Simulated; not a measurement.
# LaGaO3/LaScO3: band offsets and transmission through a thin layer, part 3 of 5

Wanted: offsets, T(E) and decay with thickness for LaGaO3/LaScO3. The lead is LaGaO3 perovskite(001) and the layer set into it LaScO3 perovskite(001), on a common net of side 4.07 Å (+3.6 % and +0.0 % against typed lattice constants near PBE's). Layer spacings come from each crystal relaxed along the normal on that net, and the joins take the mean spacing. The first steps treat the bulk crystals alone. PBEsol has lattice constants of its own, so the true strain differs.

PBEsol DFT, plane waves, PAW files (the session's first sound run).

So far, slowest decay in the lead, at its filling level (Å⁻¹): step 6 (transmission through the layer, stack LaGaO3 10 / LaScO3 2 …) 0.273.

The structure was built from a prototype and need not be the compound's stable phase.

## (7) T(E) of the stack, stack LaGaO3 10 / LaScO3 4, barrier thickness 7.94 Å

Level of this step: PBEsol DFT, plane waves, PAW files; ballistic transmission by layer matching, the first crystal as both leads.

System of this step: LaGaO3 (10) / LaScO3 (4). The cell holds 35 atoms: 21 O, 7 La, 5 Ga and 2 Sc. Its edges and angles: a = 4.070 Å, b = 4.070 Å, c = 26.676 Å, α = 90.0°, β = 90.0°, γ = 90.0°. Regions: 0: LaGaO3, 25 atoms (15 O, 5 La and 5 Ga); 1: LaScO3, 10 atoms (6 O, 2 La and 2 Sc). The structure's axis is c.

A thicker layer on the same net, with the same lead.

input.yaml reads:

```yaml
crystal:
  lattice:
    - [4.07, 0.0, 0.0]
    - [0.0, 4.07, 0.0]
    - [0.0, 0.0, 26.6757992117]
  atoms:
    - { symbol: O, position: [0.5, 0.5, 0.0] }
    - { symbol: La, position: [0.0, 0.0, 0.0] }
    - { symbol: O, position: [0.5, 0.0, 0.069987736] }
    - { symbol: O, position: [0.0, 0.5, 0.069987736] }
    - { symbol: Ga, position: [0.5, 0.5, 0.069987736] }
    - { symbol: O, position: [0.5, 0.5, 0.139975472] }
    - { symbol: La, position: [0.0, 0.0, 0.139975472] }
    - { symbol: O, position: [0.5, 0.0, 0.209963208] }
    - { symbol: O, position: [0.0, 0.5, 0.209963208] }
    - { symbol: Ga, position: [0.5, 0.5, 0.209963208] }
    - { symbol: O, position: [0.5, 0.5, 0.279950944] }
    - { symbol: La, position: [0.0, 0.0, 0.279950944] }
    - { symbol: O, position: [0.5, 0.0, 0.34993868] }
    - { symbol: O, position: [0.0, 0.5, 0.34993868] }
    - { symbol: Ga, position: [0.5, 0.5, 0.34993868] }
    - { symbol: O, position: [0.5, 0.5, 0.419926416] }
    - { symbol: La, position: [0.0, 0.0, 0.419926416] }
    - { symbol: O, position: [0.5, 0.0, 0.489914152] }
    - { symbol: O, position: [0.0, 0.5, 0.489914152] }
    - { symbol: Ga, position: [0.5, 0.5, 0.489914152] }
    - { symbol: O, position: [0.5, 0.5, 0.559901888] }
    - { symbol: La, position: [0.0, 0.0, 0.559901888] }
    - { symbol: O, position: [0.5, 0.0, 0.629889624] }
    - { symbol: O, position: [0.0, 0.5, 0.629889624] }
    - { symbol: Ga, position: [0.5, 0.5, 0.629889624] }
    - { symbol: O, position: [0.5, 0.5, 0.702398822] }
    - { symbol: La, position: [0.0, 0.0, 0.702398822] }
    - { symbol: O, position: [0.5, 0.0, 0.777429482] }
    - { symbol: O, position: [0.0, 0.5, 0.777429482] }
    - { symbol: Sc, position: [0.5, 0.5, 0.777429482] }
    - { symbol: O, position: [0.5, 0.5, 0.852460142] }
    - { symbol: La, position: [0.0, 0.0, 0.852460142] }
    - { symbol: O, position: [0.5, 0.0, 0.927490802] }
    - { symbol: O, position: [0.0, 0.5, 0.927490802] }
    - { symbol: Sc, position: [0.5, 0.5, 0.927490802] }
kpoints:
  mp_grid: { grid: [6, 6, 1] }
scf:
  occupations: { method: fixed }
  max_iter: 120
hamiltonian:
  xc: pbesol
output:
  eigenvalues: true
  transmission:
    leads: [[10, 15]]
    kpoints: [[0.0, 0.0], [0.5, 0.5]]
    e_range: [-1.5, 4.5]
    de: 0.07
  write_potential: true
  write_density: true
  volumetric_format: npy
  elf: true
```

Run with:

```sh
> dft run input.yaml --threads 8 --pin off --max-ram 20480MiB --backend cpu --events-out ev --progress --plain --runs-dir out
```

Numbers of over 12 decimals in the logs are rounded to 6 here.

Log:

```text
[...]
Crystal: 35 atoms, lattice volume = 441.882 Å³
Basis set: ecut = 420 eV, 8673 PW (Γ)
Bands: 180, of which v1, the nominal top of the filled ones, is band 145 counted from 1 (144 counted from 0)
Symmetry: 8 space group operations
[...]
k-points: 10 of 36
[...]
SCF iter   1: F=—  HF=-77892.496138 eV  |F-HF|=—  |Δ(HF+E_count)|=         —  Δρ=1.83e-2  dr2=1.28e0  ethr=1.77e-3  ⟨swp⟩=3.3  Hψ=6275  notcnv=0  defer=199
[...]
SCF iter   9: F=-77892.193765 eV  HF=-77892.193765 eV  |F-HF|=2.36e-8  |Δ(HF+E_count)|=   2.28e-9  Δρ=2.83e-6  dr2=4.40e-8  ethr=3.45e-11  ⟨swp⟩=12.3  Hψ=8026  notcnv=0
SCF 1 converged in 9 iterations: F = -77892.193765 eV  dr2 = 4.40e-8
[...]
transmission: 18 of 84 steps passed
transmission: 31 of 84 steps passed
[...]
transmission: 84 of 84 steps passed
SCF converged after 9 iterations
Free energy (F): -77892.193765 eV
[...]
Internal energy: -77892.193765 eV  (E = F + TS)
E sigma→0 (E₀):  -77892.193765 eV
Fermi energy:    10.631381 eV
[...]
--- Band table (eV; the first three rows and the last of 10) ---
  k-point 0: bands = [... 141 lower, 10.4577, 10.4577, 10.6314, 10.6314, 13.2342, 13.5117, 13.5856, 13.7554, ... 31 higher]
  k-point 1: bands = [... 141 lower, 10.2694, 10.3174, 10.4143, 10.5311, 13.5921, 13.7294, 13.7908, 13.8441, ... 31 higher]
  k-point 2: bands = [... 141 lower, 10.3322, 10.3699, 10.4236, 10.4765, 13.8331, 13.8626, 13.8710, 13.9437, ... 31 higher]
  k-point 9: bands = [... 141 lower, 10.5224, 10.5224, 10.5737, 10.5737, 13.8568, 13.8568, 13.9252, 13.9548, ... 31 higher]
--- Transmission ---
  basis      : 145 plane waves across, 42 finite elements along
  points     : 2, as listed
[...]
channels       : 0.000000e0 a spin
[...]
slowest decay  : 0.2733 /Å at (0.0000, 0.0000)
  junction   : crystal 0 to crystal 0, 10.97 to 33.91 Å
    transmission   : 0.000000e0 a spin
[...]
```

Elapsed: 8.7 s, on 8 threads of AMD EPYC 9R45, shared host; peak memory 3.2 GiB; 63 s of CPU time.

Numbers from this step:

| Quantity | Value |
| --- | --- |
| free energy | -77892.1938 eV |
| Fermi energy | 10.63 eV |
| gap on the k-mesh | 2.603 eV |
| potential step in the lower lead | 14.5 meV |

One spin. The transmission, mean over the listed wavevectors by energy, zero at the highest filled level on the SCF mesh:

```csv
energy (eV),"transmission, mean over the listed wavevectors"
-1.50,2.07
-1.36,1.75
-1.15,1.50
-1.01,1.61
-0.87,1.66
-0.73,1.63
-0.52,1.31
-0.38,1.10
-0.24,1.01
-0.03,0.551
0.11,0
0.25,0
0.46,0
0.60,0
0.74,0
0.88,0
1.09,0
1.23,0
1.37,0
1.58,0
1.72,0
1.86,0
2.07,0
2.21,0
2.35,0
2.49,0
2.70,0.204
2.84,0.338
2.98,0.418
3.12,0.460
3.19,0.0752
3.33,0.00318
3.47,0.00360
3.68,0.0194
3.75,0.512
3.82,0.0129
3.96,0.0668
4.10,0.465
4.31,0.991
4.45,0.989
```

Electrostatic potential energy in the ca plane at fractional y = 0.500, with atoms of O and Ga and Sc within 0.2 Å of it. With pseudopotentials it is smooth inside the atoms' cores, unlike the true potential.

Ten even steps from '0' (-35 eV) to '9' (15 eV), each cell a mean:
```
99982038999999401799999961159999997203999999
99997689999999867999999996689999999768999999
99998789999999878999999987789999999878999999
68975557986798555688669865568976897555797679
03754546730276454574115755547610375454672027
02755545620166455573004655546500275554561016
36864456853487544586337754457743686445685348
99986678999998766899999976679999998667899999
99998889999999988999999998899999999888999999
99994259999999623899999973379999998425999999
99971018999998300699999940039999996102899999
```
Columns run along c (16.0 Å, from fractional 0.00 to 0.60 of the cell; values clipped at the 3rd and 97th percentile), rows up along a (4.1 Å). Atoms in or near the plane, at fractional coordinates: O at (0.00, 0.50), O at (0.07, 0.00), Ga at (0.07, 0.50), O at (0.14, 0.50), O at (0.21, 0.00), Ga at (0.21, 0.50), O at (0.28, 0.50), O at (0.35, 0.00), Ga at (0.35, 0.50), O at (0.42, 0.50), O at (0.49, 0.00), Ga at (0.49, 0.50), O at (0.56, 0.50).

ELF in the ca plane at fractional y = 0.500, with atoms of O and Ga and Sc within 0.2 Å of it. It is the smooth field of the valence electrons, not physical close to the nuclei.

Ten even steps from '0' (0.03) to '9' (0.81), each cell a mean:
```
00599799400038978961001798797200059979930003
10158985101014899620110379973001016898510101
63113331146411233213652123321256311333114641
98411111489951111138997211112699831111159995
79620002797982000159789410013887951000279798
59620002785882000159669410003975961000278588
99520012699972100149998310012899951001269997
86211211368731122125884112211488621121137873
31136763113202566411321146651123113676202320
00389997200026999840001599995100038999720002
01698499500049957971002896598300169859940004
```
Columns run along c (16.0 Å, from fractional 0.00 to 0.60 of the cell), rows up along a (4.1 Å). Atoms in or near the plane, at fractional coordinates: O at (0.00, 0.50), O at (0.07, 0.00), Ga at (0.07, 0.50), O at (0.14, 0.50), O at (0.21, 0.00), Ga at (0.21, 0.50), O at (0.28, 0.50), O at (0.35, 0.00), Ga at (0.35, 0.50), O at (0.42, 0.50), O at (0.49, 0.00), Ga at (0.49, 0.50), O at (0.56, 0.50).

Valence density in the ca plane at fractional y = 0.500, with atoms of O and Ga and Sc within 0.2 Å of it. It is the smooth field of the valence electrons, not physical close to the nuclei.

Ten steps, logarithmic in the rise over the least value, from '0' (0 e/Å³) to '9' (33 e/Å³), each cell a mean:
```
00125652000002465310000135541000013564200000
00013321000001233100000023321000001332100000
10011210011100121100110011110011001121001110
32113421123311243112332123321233211342113331
64236862256532587324553248842356423786225653
65337973356532698424664259952466523897235653
53225642245421465213443136631245322564124542
21111211112111122111221012210122111121111211
00012221000000122100000012210000001222100000
00024542000001354210000134431000002454100000
00135652000002566310000146641000013565200000
```
Columns run along c (16.0 Å, from fractional 0.00 to 0.60 of the cell), rows up along a (4.1 Å). Atoms in or near the plane, at fractional coordinates: O at (0.00, 0.50), O at (0.07, 0.00), Ga at (0.07, 0.50), O at (0.14, 0.50), O at (0.21, 0.00), Ga at (0.21, 0.50), O at (0.28, 0.50), O at (0.35, 0.00), Ga at (0.35, 0.50), O at (0.42, 0.50), O at (0.49, 0.00), Ga at (0.49, 0.50), O at (0.56, 0.50).

At the listed wavevectors the lead's channels close after -0.03 eV and open again at +2.56 eV (grid energies). At +2.76 eV, 0.2 eV over the upper of these grid energies, the mean transmission is 0.27, and at -0.23 eV it is 0.99. In the worse lead the potential repeats within 14 meV, which the program lets pass.

## (8) T(E) of the stack, stack LaGaO3 10 / LaScO3 6, barrier thickness 11.94 Å

System of this step: LaGaO3 (10) / LaScO3 (6). The cell holds 40 atoms: 24 O, 8 La, 5 Ga and 3 Sc. Its edges and angles: a = 4.070 Å, b = 4.070 Å, c = 30.679 Å, α = 90.0°, β = 90.0°, γ = 90.0°. Regions: 0: LaGaO3, 25 atoms (15 O, 5 La and 5 Ga); 1: LaScO3, 15 atoms (9 O, 3 La and 3 Sc). The structure's axis is c.

A thicker layer on the same net, with the same lead.

input.yaml reads:

```yaml
crystal:
  lattice:
    - [4.07, 0.0, 0.0]
    - [0.0, 4.07, 0.0]
    - [0.0, 0.0, 30.6788048533]
  atoms:
    - { symbol: O, position: [0.5, 0.5, 0.0] }
    - { symbol: La, position: [0.0, 0.0, 0.0] }
    - { symbol: O, position: [0.5, 0.0, 0.0608556559] }
    - { symbol: O, position: [0.0, 0.5, 0.0608556559] }
    - { symbol: Ga, position: [0.5, 0.5, 0.0608556559] }
    - { symbol: O, position: [0.5, 0.5, 0.1217113119] }
    - { symbol: La, position: [0.0, 0.0, 0.1217113119] }
    - { symbol: O, position: [0.5, 0.0, 0.1825669678] }
    - { symbol: O, position: [0.0, 0.5, 0.1825669678] }
    - { symbol: Ga, position: [0.5, 0.5, 0.1825669678] }
    - { symbol: O, position: [0.5, 0.5, 0.2434226238] }
    - { symbol: La, position: [0.0, 0.0, 0.2434226238] }
    - { symbol: O, position: [0.5, 0.0, 0.3042782797] }
    - { symbol: O, position: [0.0, 0.5, 0.3042782797] }
    - { symbol: Ga, position: [0.5, 0.5, 0.3042782797] }
    - { symbol: O, position: [0.5, 0.5, 0.3651339356] }
    - { symbol: La, position: [0.0, 0.0, 0.3651339356] }
    - { symbol: O, position: [0.5, 0.0, 0.4259895916] }
    - { symbol: O, position: [0.0, 0.5, 0.4259895916] }
    - { symbol: Ga, position: [0.5, 0.5, 0.4259895916] }
    - { symbol: O, position: [0.5, 0.5, 0.4868452475] }
    - { symbol: La, position: [0.0, 0.0, 0.4868452475] }
    - { symbol: O, position: [0.5, 0.0, 0.5477009035] }
    - { symbol: O, position: [0.0, 0.5, 0.5477009035] }
    - { symbol: Ga, position: [0.5, 0.5, 0.5477009035] }
    - { symbol: O, position: [0.5, 0.5, 0.6107490182] }
    - { symbol: La, position: [0.0, 0.0, 0.6107490182] }
    - { symbol: O, position: [0.5, 0.0, 0.6759895916] }
    - { symbol: O, position: [0.0, 0.5, 0.6759895916] }
    - { symbol: Sc, position: [0.5, 0.5, 0.6759895916] }
    - { symbol: O, position: [0.5, 0.5, 0.741230165] }
    - { symbol: La, position: [0.0, 0.0, 0.741230165] }
    - { symbol: O, position: [0.5, 0.0, 0.8064707385] }
    - { symbol: O, position: [0.0, 0.5, 0.8064707385] }
    - { symbol: Sc, position: [0.5, 0.5, 0.8064707385] }
    - { symbol: O, position: [0.5, 0.5, 0.8717113119] }
    - { symbol: La, position: [0.0, 0.0, 0.8717113119] }
    - { symbol: O, position: [0.5, 0.0, 0.9369518853] }
    - { symbol: O, position: [0.0, 0.5, 0.9369518853] }
    - { symbol: Sc, position: [0.5, 0.5, 0.9369518853] }
kpoints:
  mp_grid: { grid: [6, 6, 1] }
scf:
  occupations: { method: fixed }
  max_iter: 120
hamiltonian:
  xc: pbesol
output:
  eigenvalues: true
  transmission:
    leads: [[10, 15]]
    kpoints: [[0.0, 0.0], [0.5, 0.5]]
    e_range: [-1.5, 4.5]
    de: 0.07
  write_potential: true
  write_density: true
  volumetric_format: npy
```

Log:

```text
[...]
Crystal: 40 atoms, lattice volume = 508.191 Å³
Basis set: ecut = 420 eV, 9951 PW (Γ)
Bands: 205, of which v1, the nominal top of the filled ones, is band 165 counted from 1 (164 counted from 0)
Symmetry: 8 space group operations
[...]
k-points: 10 of 36
[...]
k-point 9: bands = [... 161 lower, 10.4176, 10.4415, 10.5962, 10.5962, 13.8135, 13.8135, 13.8487, 13.8487, ... 36 higher]
--- Transmission ---
  basis      : 145 plane waves across, 51 finite elements along
  points     : 2, as listed
[...]
channels       : 0.000000e0 a spin
[...]
slowest decay  : 0.2728 /Å at (0.0000, 0.0000)
  junction   : crystal 0 to crystal 0, 10.97 to 37.91 Å
    transmission   : 0.000000e0 a spin
[...]
[key lines of the parts left out:]
SCF converged after 9 iterations
Free energy (F): -87856.737371 eV
Fermi energy:    10.629054 eV
```

Wall time 11 s (8 threads); peak memory 4.1 GiB; 80 s of CPU time.

At the listed wavevectors the lead's channels close after -0.03 eV and open again at +2.56 eV (grid energies). At +2.76 eV, 0.2 eV over the upper of these grid energies, the mean transmission is 0.21, and at -0.23 eV it is 0.97. In the worse lead the potential repeats within 13 meV, which the program lets pass.

## (9) T(E) of the stack, stack LaGaO3 10 / LaScO3 8, barrier thickness 15.94 Å

System of this step: LaGaO3 (10) / LaScO3 (8). The cell holds 45 atoms: 27 O, 9 La, 5 Ga and 4 Sc. Its edges and angles: a = 4.070 Å, b = 4.070 Å, c = 34.682 Å, α = 90.0°, β = 90.0°, γ = 90.0°. Regions: 0: LaGaO3, 25 atoms (15 O, 5 La and 5 Ga); 1: LaScO3, 20 atoms (12 O, 4 La and 4 Sc). The structure's axis is c.

A thicker layer on the same net, with the same lead.

input.yaml reads:

```yaml
crystal:
  lattice:
    - [4.07, 0.0, 0.0]
    - [0.0, 4.07, 0.0]
    - [0.0, 0.0, 34.6818104949]
  atoms:
    - { symbol: O, position: [0.5, 0.5, 0.0] }
    - { symbol: La, position: [0.0, 0.0, 0.0] }
    - { symbol: O, position: [0.5, 0.0, 0.0538316416] }
    - { symbol: O, position: [0.0, 0.5, 0.0538316416] }
    - { symbol: Ga, position: [0.5, 0.5, 0.0538316416] }
    - { symbol: O, position: [0.5, 0.5, 0.1076632832] }
    - { symbol: La, position: [0.0, 0.0, 0.1076632832] }
    - { symbol: O, position: [0.5, 0.0, 0.1614949248] }
    - { symbol: O, position: [0.0, 0.5, 0.1614949248] }
    - { symbol: Ga, position: [0.5, 0.5, 0.1614949248] }
    - { symbol: O, position: [0.5, 0.5, 0.2153265664] }
    - { symbol: La, position: [0.0, 0.0, 0.2153265664] }
    - { symbol: O, position: [0.5, 0.0, 0.269158208] }
    - { symbol: O, position: [0.0, 0.5, 0.269158208] }
    - { symbol: Ga, position: [0.5, 0.5, 0.269158208] }
    - { symbol: O, position: [0.5, 0.5, 0.3229898496] }
    - { symbol: La, position: [0.0, 0.0, 0.3229898496] }
    - { symbol: O, position: [0.5, 0.0, 0.3768214913] }
    - { symbol: O, position: [0.0, 0.5, 0.3768214913] }
    - { symbol: Ga, position: [0.5, 0.5, 0.3768214913] }
    - { symbol: O, position: [0.5, 0.5, 0.4306531329] }
    - { symbol: La, position: [0.0, 0.0, 0.4306531329] }
    - { symbol: O, position: [0.5, 0.0, 0.4844847745] }
    - { symbol: O, position: [0.0, 0.5, 0.4844847745] }
    - { symbol: Ga, position: [0.5, 0.5, 0.4844847745] }
    - { symbol: O, position: [0.5, 0.5, 0.5402558193] }
    - { symbol: La, position: [0.0, 0.0, 0.5402558193] }
    - { symbol: O, position: [0.5, 0.0, 0.5979662673] }
    - { symbol: O, position: [0.0, 0.5, 0.5979662673] }
    - { symbol: Sc, position: [0.5, 0.5, 0.5979662673] }
    - { symbol: O, position: [0.5, 0.5, 0.6556767152] }
    - { symbol: La, position: [0.0, 0.0, 0.6556767152] }
    - { symbol: O, position: [0.5, 0.0, 0.7133871632] }
    - { symbol: O, position: [0.0, 0.5, 0.7133871632] }
    - { symbol: Sc, position: [0.5, 0.5, 0.7133871632] }
    - { symbol: O, position: [0.5, 0.5, 0.7710976112] }
    - { symbol: La, position: [0.0, 0.0, 0.7710976112] }
    - { symbol: O, position: [0.5, 0.0, 0.8288080592] }
    - { symbol: O, position: [0.0, 0.5, 0.8288080592] }
    - { symbol: Sc, position: [0.5, 0.5, 0.8288080592] }
    - { symbol: O, position: [0.5, 0.5, 0.8865185072] }
    - { symbol: La, position: [0.0, 0.0, 0.8865185072] }
    - { symbol: O, position: [0.5, 0.0, 0.9442289552] }
    - { symbol: O, position: [0.0, 0.5, 0.9442289552] }
    - { symbol: Sc, position: [0.5, 0.5, 0.9442289552] }
kpoints:
  mp_grid: { grid: [6, 6, 1] }
scf:
  occupations: { method: fixed }
  max_iter: 120
hamiltonian:
  xc: pbesol
output:
  eigenvalues: true
  dos: { projected: true, e_range: [-5, 7], de: 0.05 }
  transmission:
    leads: [[10, 15]]
    kpoints: [[0.0, 0.0], [0.5, 0.5]]
    e_range: [-1.5, 4.5]
    de: 0.07
  write_potential: true
  write_density: true
  volumetric_format: npy
checkpoint:
  write: b8.run
  compress: false
  write_wavefunctions: false
```

Log:

```text
La: projections on atomic orbitals take those of the free atom [Kr 4d10] 4f0 5s2 5p6 5d1 6s2, of charge +0.00 (hamiltonian.pseudopotentials.projection_atoms); the dataset's partial waves leave at most 1.9e-5 of an orbital's norm unspanned inside its sphere
[...]
Crystal: 45 atoms, lattice volume = 574.501 Å³
Basis set: ecut = 420 eV, 11275 PW (Γ)
[...]
k-point 9: bands = [... 181 lower, 10.4929, 10.4929, 10.5479, 10.5479, 13.7863, 13.7863, 13.8095, 13.8095, ... 41 higher]
--- Transmission ---
  basis      : 145 plane waves across, 58 finite elements along
  points     : 2, as listed
[...]
channels       : 0.000000e0 a spin
[...]
slowest decay  : 0.2725 /Å at (0.0000, 0.0000)
  junction   : crystal 0 to crystal 0, 10.97 to 41.91 Å
    transmission   : 0.000000e0 a spin
[...]
[key lines of the parts left out:]
SCF converged after 9 iterations
Free energy (F): -97821.278203 eV
Fermi energy:    10.621443 eV
```

The job ended after 14 s (8 threads; peak memory 5 GiB; 1.7 min of CPU time).

One spin. The transmission, mean over the listed wavevectors by energy, zero at the highest filled level on the SCF mesh:

energy (eV), transmission, mean over the listed wavevectors and a bar:
```
   -1.430       2.14 ##############################
   -1.220       1.58 ######################
   -1.080       1.97 ############################
   -1.010       1.86 ##########################
   -0.800       1.57 ######################
   -0.590       1.47 #####################
   -0.380       0.97 ##############
   -0.170       0.88 ############
   -0.030       0.04 #
    0.180       0.00 
    0.390       0.00 
    0.600       0.00 
    0.810       0.00 
    1.020       0.00 
    1.230       0.00 
    1.370       0.00 
    1.580       0.00 
    1.790       0.00 
    2.000       0.00 
    2.210       0.00 
    2.420       0.00 
    2.630       0.02 
    2.770       0.24 ###
    2.910       0.48 #######
    2.980       0.42 ######
    3.190       0.00 
    3.400       0.00 
    3.610       0.00 
    3.820       0.00 
    4.030       1.32 ##################
    4.170       0.96 #############
    4.380       0.97 ##############
```

At the listed wavevectors the lead's channels close after -0.03 eV and open again at +2.56 eV (grid energies). At +2.76 eV, 0.2 eV over the upper of these grid energies, the mean transmission is 0.22, and at -0.23 eV it is 0.98. In the worse lead the potential repeats within 12 meV, which the program lets pass.

## (10) Side by side

Times are for 8 threads of AMD EPYC 9R45, shared host. Results by setting:

```csv
no.,barrier thickness (Å),potential step in the lower lead (meV),time,memory (GiB)
1,3.94,16.2,6.5 s,2.4
2,7.94,14.5,8.7 s,3.2
3,11.94,13.1,11 s,4.1
4,15.94,12.1,14 s,5.0
```

The runs together. Table of transmission, mean over the listed wavevectors by energy, zero at the highest filled level on the SCF mesh:

```csv
energy (eV),3.94,7.94,11.94,15.94
-1.5000,2.58,2.07,2.37,1.87
-1.4300,2.75,2.06,1.96,2.14
-1.2200,1.71,1.43,1.52,1.58
-1.0800,1.74,1.57,1.77,1.97
-1.0100,1.76,1.61,1.77,1.86
-0.7300,1.80,1.63,1.55,1.53
-0.5200,1.62,1.31,1.13,1.000
-0.2400,1.16,1.01,0.986,0.997
-0.0300,0.777,0.551,0.188,0.0426
0.2500,0,0,0,0
0.5300,0,0,0,0
0.7400,0,0,0,0
1.0200,0,0,0,0
1.2300,0,0,0,0
1.5100,0,0,0,0
1.7200,0,0,0,0
2.0000,0,0,0,0
2.2800,0,0,0,0
2.4900,0,0,0,0
2.7700,0.414,0.278,0.228,0.240
2.9800,0.446,0.418,0.500,0.422
3.0500,0.449,0.446,0.455,0.451
3.1200,0.448,0.460,0.270,0.0538
3.2600,0.186,0.00951,2.6e-4,1.3e-5
3.4700,0.0540,0.00360,2.3e-4,1.4e-5
3.7500,0.159,0.512,0.00338,0.0118
4.0300,0.484,0.493,0.584,1.32
4.2400,1.02,0.990,0.947,0.977
```

[end of part 3 of 5]

[Logs are printed without paths, hosts, clocks, repeated set-up lines and the standing remarks that a program may print on its own settings, such as how far it seeks lower states.]

[Hosts, paths, dates, database ids (printed as entryN), source tags and the programs' standing remarks are cut or masked in the printed files.]
